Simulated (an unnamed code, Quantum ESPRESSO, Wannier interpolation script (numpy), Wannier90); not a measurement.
# honeycomb sheet of HgS: intrinsic spin Hall effect, part 2 of 2

Wanted: a Wannier model of honeycomb sheet of HgS with spin–orbit coupling and its spin Hall conductivity.

unnamed code; PBE, plane waves, spinors with spin–orbit coupling; Wannier interpolation.

So far. Step 5 (Topological invariants): The Z₂ index is 1: the filled bands are those of a quantum spin Hall system, with protected edge states across the direct gap. Step 6 (Overlaps and projections): The run wrote the overlaps, projections and energies for the next step.

## 7. Berry-phase sums

Level of this step: Wannier interpolation of PBE plane-wave DFT on spinors with spin-orbit coupling, PAW potentials; rigid bands, intrinsic parts (Wannier interpolation script (numpy)).

The spin Berry curvature peaks sharply where spin–orbit coupling splits states near the Fermi energy, so the sum is repeated on finer meshes, and a temperature smooths the occupation step.

A script picks the subspace from the projections, lowers the spread by a short descent, and takes spin and orbital operators from the orthonormalised projections. Pairs of states closer than 0.02 eV are damped in the spin and orbital sums (the key broadening serves the optics alone). Meshes are rounded to multiples of the Wannier mesh, and the results are averaged over the point group, which imposes its zeros and equalities. The tops of the windows are set anew from the energies on the Wannier mesh. The cell holds 13.6 Å along the normal, vacuum included. Logs give S/cm of that cell; tables and results give the sheet's conductance, and components with a current or field along the normal have no meaning.

Input file berry.in:

```
seed = w
model = projections
fermi_energy = -2.41882
temperature = 100
threads = 4
meshes = 44 44 1  96 96 1  140 140 1
reduce_mesh = true
outer_window = -15.1 7.35
frozen_window = -15.1 -2.49
subspace_iterations = 15
spread_steps = 150
start = atomic
broadening = 0.2
plane = -0.5 -0.5 -0.0  1 0 0  0 1 0
plane_points = 61
bands_file = bands.tsv
path = 0 0 0  0.5 -0 -0  0.33333333 0.33333333 0  0 0 0
check_window = 0.33
```

Run with:

```sh
> python berry.py berry.in
```

Numbers of over 12 decimals in the logs are rounded to 6 here.

The log of the run:

```text
Wannier interpolation of Berry-phase quantities

 bands 44, functions 20, k-points 16 (4 4 1), neighbours 8
 states in the outer window: 32 to 35; frozen: 18 to 18
 subspace: Omega_I = 19.6881 A^2 after 15 iterations; least singular value of the projections 5.92e-01; spread descent 150 steps; share on the trial orbitals 0.9930
 total spread 22.7134 A^2
   n      centre (A)                     spread (A^2)
   1    0.0000    2.4842    6.8370     2.1763
   2    0.0000    2.4842    6.8370     2.1763
   3    0.0000    2.4711    6.8231     0.7529
   4    0.0000    2.4711    6.8231     0.7529
   5    0.0000    2.4676    6.8251     0.7432
   6    0.0000    2.4676    6.8251     0.7432
[...]
sums are averaged over 12 operations of the point group (6 with time reversal)

 bands on the path within 0.33 eV of the Fermi level: miss against the run's own, r.m.s. 53.3 meV, largest 105 meV (51 levels)
 model ready after 1 s

 anomalous Hall conductivity at the Fermi level (S/cm)
   mesh            T = 0: yz          zx          xy    |  T: yz          zx          xy       seconds   points summed
   44   44    1          0.0         0.0         0.0  |         0.0         0.0         0.0       0.4      1936
   96   96    1          0.0         0.0         0.0  |         0.0         0.0         0.0       0.2       976
  140  140    1          0.0         0.0         0.0  |         0.0         0.0         0.0       0.4      1920
 mesh 44 44 1: spin Hall z:xy x:yz y:zx    -245.9      -4.1      -4.3; orbital    -137.0     -14.0     -13.7; Nernst   0.000   0.000   0.000
 mesh 96 96 1: spin Hall z:xy x:yz y:zx    -240.2      -4.1      -4.3; orbital    -147.1     -14.0     -14.4; Nernst   0.000   0.000   0.000
 mesh 140 140 1: spin Hall z:xy x:yz y:zx    -234.8      -4.1      -4.3; orbital    -133.1     -14.0     -14.0; Nernst   0.000   0.000   0.000
 largest part removed by the averaging on the shifted mesh 44 44 1 (noise of model and mesh): ahc 26, shc 192, ohc 79

 at the Fermi level, T = 100 K: states below 17.991, density of states 0.369 /eV a cell
[...]
plasma energies xx yy zz (eV):    0.484    0.484    0.000
[...]
spin Hall conductivity ((hbar/e) S/cm); rows current, columns field
   x      -328.0        0.0        0.0
             0.0      328.0       -4.1
             0.0        4.3        0.0
   y         0.0      328.0        4.1
           328.0        0.0        0.0
            -4.3        0.0        0.0
   z         0.0     -234.8        0.0
           234.8        0.0        0.0
             0.0        0.0        0.0
 orbital (atom-centred) Hall conductivity ((hbar/e) S/cm); rows current, columns field
   x        -2.3        0.0        0.0
             0.0        2.3      -14.0
             0.0       14.0        0.0
   y         0.0        2.3       14.0
             2.3        0.0        0.0
           -14.0        0.0        0.0
   z         0.0     -133.1        0.0
           133.1        0.0        0.0
             0.0        0.0        0.0
[...]
curvature map on 61 x 61 points: largest |Omega| x y z (A^2)        0.1        0.1       54.9

 done after 3 s
```

Wall time 3.1 s (4 threads of Arm Neoverse V2, shared host); peak memory 0.1 GiB.

The model misses the run's bands near the Fermi energy by more than 50 meV r.m.s. or 400 meV, so its sums are not taken as properties.

Numbers from this step:

| Item | Value |
| --- | --- |
| least singular value of the projections | 0.5918 |
| miss along the path near the Fermi energy, r.m.s. | 0.05327 eV |
| miss along the path near the Fermi energy, largest | 0.1051 eV |

## 8. A variant

This run tests a mistake that is easy to make.

Input file berry.in:

```
seed = w
model = projections
fermi_energy = -2.41882
temperature = 100
threads = 4
meshes = 44 44 1  96 96 1
reduce_mesh = true
outer_window = -15.1 7.35
subspace_iterations = 15
spread_steps = 150
start = atomic
broadening = 0.2
frozen_window = -15.1 2.88
bands_file = bands.tsv
path = 0 0 0  0.5 -0 -0  0.33333333 0.33333333 0  0 0 0
check_window = 0.33
```

Run with:

```sh
> python berry.py berry.in
```

The log of the run:

```text
Wannier interpolation of Berry-phase quantities

 bands 44, functions 20, k-points 16 (4 4 1), neighbours 8
 states in the outer window: 32 to 35; frozen: 22 to 24
 Error: more frozen states than functions at some k-point
```

Wall time 0.36 s (4 threads); peak memory 0.08 GiB.

The run ended with an error.

The program's message: “Error: more frozen states than functions at some k-point”

The change that led to it: frozen_window = "-15.1 2.88".

Every frozen state needs a function of its own, and at some k-point this window holds more states than there are functions. The top of the frozen window has to come down.

## 9. A changed input

This run tests a mistake that is easy to make.

Input file input.yaml:

```yaml
crystal:
  lattice:
    - [4.2805524826, 0.0, 0.0]
    - [-2.1402762413, 3.7070671922, 0.0]
    - [0.0, 0.0, 13.6]
  atoms:
    - { symbol: Hg, position: [0.3333333333, 0.6666666667, 0.5017240957] }
    - { symbol: S, position: [0.6666666667, 0.3333333333, 0.4982759043] }
kpoints:
  mp_grid: { grid: [6, 6, 1] }
scf:
  occupations: { method: fermi_dirac, width: 0.05 }
  n_extra_bands: 4
  max_iter: 120
hamiltonian:
  xc: pbe
magnetization:
  noncollinear: true
  spin_orbit: true
checkpoint:
  read: ck
output:
  wannier:
    kmesh: [2, 2, 1]
    projections:
      - { species: Hg, l: s, shell: 6 }
      - { species: Hg, l: d, shell: 5 }
      - { species: S, l: s, shell: 3 }
      - { species: S, l: p, shell: 3 }
    seedname: w
    disentanglement:
      window: [-15.1, 7.58]
      frozen_window: [-15.1, -2.49]
      conv_tol: 1.0e-07
      mix: 1.0
    minimise: true
    conv_tol: 1.0e-05
    max_iter: 1500
    write_tb: true
```

Run with:

```sh
> dft run input.yaml --threads 4 --pin off --max-ram 10240MiB --backend cpu --events-out ev --progress --plain --runs-dir out
```

The log of the run:

```text
[...]
Crystal: 2 atoms, lattice volume = 215.809 Å³
Basis set: ecut = 420 eV, 4191 PW (Γ)
Bands: 30, of which v1, the nominal top of the filled ones, is band 26 counted from 1 (25 counted from 0)
Symmetry: 6 space group operations + 6 with time reversal
[...]
k-points: 7 of 36 (time reversal used)
Projection manifold: j_resolved (fully-relativistic pseudo-atomic orbitals)
[...]
SCF iter   3: F=-14756.166747 eV  HF=-14756.166747 eV  |F-HF|=1.09e-10  |Δ(HF+E_count)|=   1.53e-9  Δρ=2.19e-7  dr2=7.45e-11  dr2_m=0.00e0 (ungated)  ethr=1.91e-11  |M|=0.00e0 ∫|m|=0.00e0 μB  |m|>n=0.0e0 m-floor=0.0e0 τ_xc=0.0e0  ⟨swp⟩=1.0  Hψ=576  notcnv=0
SCF 1 converged in 3 iterations: F = -14756.166747 eV  dr2 = 7.45e-11
[...]
SCF converged after 3 iterations
Magnetization: |M| = 0.0000 μB,  M = (+0.0000, +0.0000, +0.0000) μB
Absolute magnetization: 0.0000 μB (∫|m|)
  site 0: m = (+0.0000, +0.0000, +0.0000) μB, |m| = 0.0000 μB  (R = 1.02 Å)
  site 1: m = (+0.0000, +0.0000, +0.0000) μB, |m| = 0.0000 μB  (R = 1.02 Å)
Free energy (F): -14756.166747 eV
[...]
Internal energy: -14756.162380 eV  (E = F + TS)
E sigma→0 (E₀):  -14756.164563 eV
Entropy (-TS):   -0.004367 eV (-2.183 meV/atom)
Fermi energy:    -2.424903 eV
[...]
--- Band table (eV; the first three rows and the last of 7) ---
  k-point 0: bands = [... 22 lower, -2.5107, -2.5107, -2.4958, -2.4958, -2.3935, -2.3935, 2.3754, 2.3754]
  k-point 1: bands = [... 22 lower, -3.9225, -3.9106, -2.9378, -2.9341, -0.8334, -0.8326, 2.3411, 2.3571]
  k-point 2: bands = [... 22 lower, -3.8217, -3.8157, -3.3600, -3.3578, 0.0935, 0.0987, 2.0593, 2.0738]
  k-point 6: bands = [... 22 lower, -5.5974, -5.3314, -2.9330, -2.8560, 1.5497, 1.5968, 1.8504, 1.9264]
Wannier search: line search 1 of at most 1500: gauge-dependent spread (as the search counts it) 4.1480613 Å², largest recent change 2.6e-1 Å² and fall left 1.9e-3 Å² against conv_tol 1.0e-5 Å², 0 stops escaped
WARN: <dir> 176 periodic images of 168 elements of H(R) lie 4.88e-4 to 1.95e-3 Å beyond their element's nearest image, near the 9.77e-4 Å window within which an element is shared among its images; whether they share it moves the interpolated H(k) by 1.2e-1 eV (Frobenius norm, root mean square over the Brillouin zone); at the model's own mesh points H(k) does not change
```

The job ended after 4.9 s (4 threads; peak memory 0.78 GiB; 18 s of CPU time).

The run finished. A setting was moved off its sound value on purpose, so it serves as a test and not as the result.

The fault put into the input: a mesh of two points an axis.

Two points an axis resolve hoppings to the nearest cells alone, so the interpolation fails between the points. The mesh has to be finer.

## 10. Results

```json
{"Hall conductivities": "none obtained"}
```

In words: No Hall value is taken from this chain: the model missed its limits, as told above.

[Logs and program files are shortened in this print: banners, set-up blocks, solver, clock and traceback lines can be left out without a mark of their own.]

[Logs are printed without paths, hosts, clocks, repeated set-up lines and the standing remarks that a program may print on its own settings, such as how far it seeks lower states.]

[Hosts, paths, dates, database ids (printed as entryN), source tags and the programs' standing remarks are cut or masked in the printed files.]

[Where a cell is said to come from a database of computed structures, the database is the Materials Project.]

[Lattice constants of own cells that a recipe calls measured were typed without a cited source.]

[This study's Quantum ESPRESSO runs used version 7.5.]
